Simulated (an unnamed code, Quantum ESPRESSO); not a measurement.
Records of electronic-structure calculations.

```
! title: Complex bands of LiBr, rock salt type, lattice constant set to 5.675 Å
! method: plane-wave DFT, PBE, GBRV ultrasoft pseudopotentials (and 2 further levels or steps)
! program: Quantum ESPRESSO 7.5 and the unnamed code
! settings of one run: cutoff 40 Ry, fixed occupations, nbnd 14, SCF threshold 1.00e-9 Ry, gbrv-pbe-1.5 potentials, 6×6×6 k-mesh
! notes: The structure was built from a prototype and need not be the compound’s stable phase. A semilocal gap is too small, often by a third to a half and by more in narrow-gap crystals, so real barriers decay faster. Spin-orbit coupling is left out; depending on the atoms that carry the levels of interest, it can split and shift them by tens to hundreds of meV.
! gap on the SCF mesh: 4.56 eV
! smallest κ at mid-gap among the four k points, at the zone centre: 0.355 Å⁻¹
! peak of the smallest κ in the stop band at the zone centre: 0.357 Å⁻¹
! peak of the smallest κ in the stop band at (1/2, 0): 0.400 Å⁻¹
! peak of the smallest κ in the stop band at (1/2, 1/2): 0.542 Å⁻¹
! peak of the smallest κ in the stop band at (1/4, 0): 0.450 Å⁻¹
! energy of the peak at the zone centre, over the highest filled level: 2.07 eV
! peak at the zone centre by the unnamed code: 0.357 Å⁻¹
CELL_PARAMETERS angstrom
4.01283 0.00000 0.00000
0.00000 4.01283 0.00000
0.00000 0.00000 5.67500
ATOMIC_POSITIONS crystal
Li 0.00000 0.00000 0.00000
Br 0.50000 0.50000 0.00000
Li 0.50000 0.50000 0.50000
Br 0.00000 0.00000 0.50000
```

Measured cost of this study's runs, whether or not they are used above (PBE, LiBr, 4 atoms), on shared hosts:

| program | run | k-mesh | cutoff | hardware | wall time |
| --- | --- | --- | --- | --- | --- |
| unnamed code | SCF and transmission | 6×6×6 | 420 eV | 2 threads of Arm Neoverse V2 | 21 s |

Each time is that of one step. Some steps read the files of earlier runs, which need not all be listed here.

[Logs are printed without paths, hosts, clocks, repeated set-up lines and the standing remarks that a program may print on its own settings, such as how far it seeks lower states.]

[Hosts, paths, dates, database ids (printed as entryN), source tags and the programs' standing remarks are cut or masked in the printed files.]

[Maps of the electrostatic potential energy from the unnamed code leave out the sawtooth potential of an applied field or a dipole correction, so their vacuum need not be flat; planar profiles and work functions include it.]
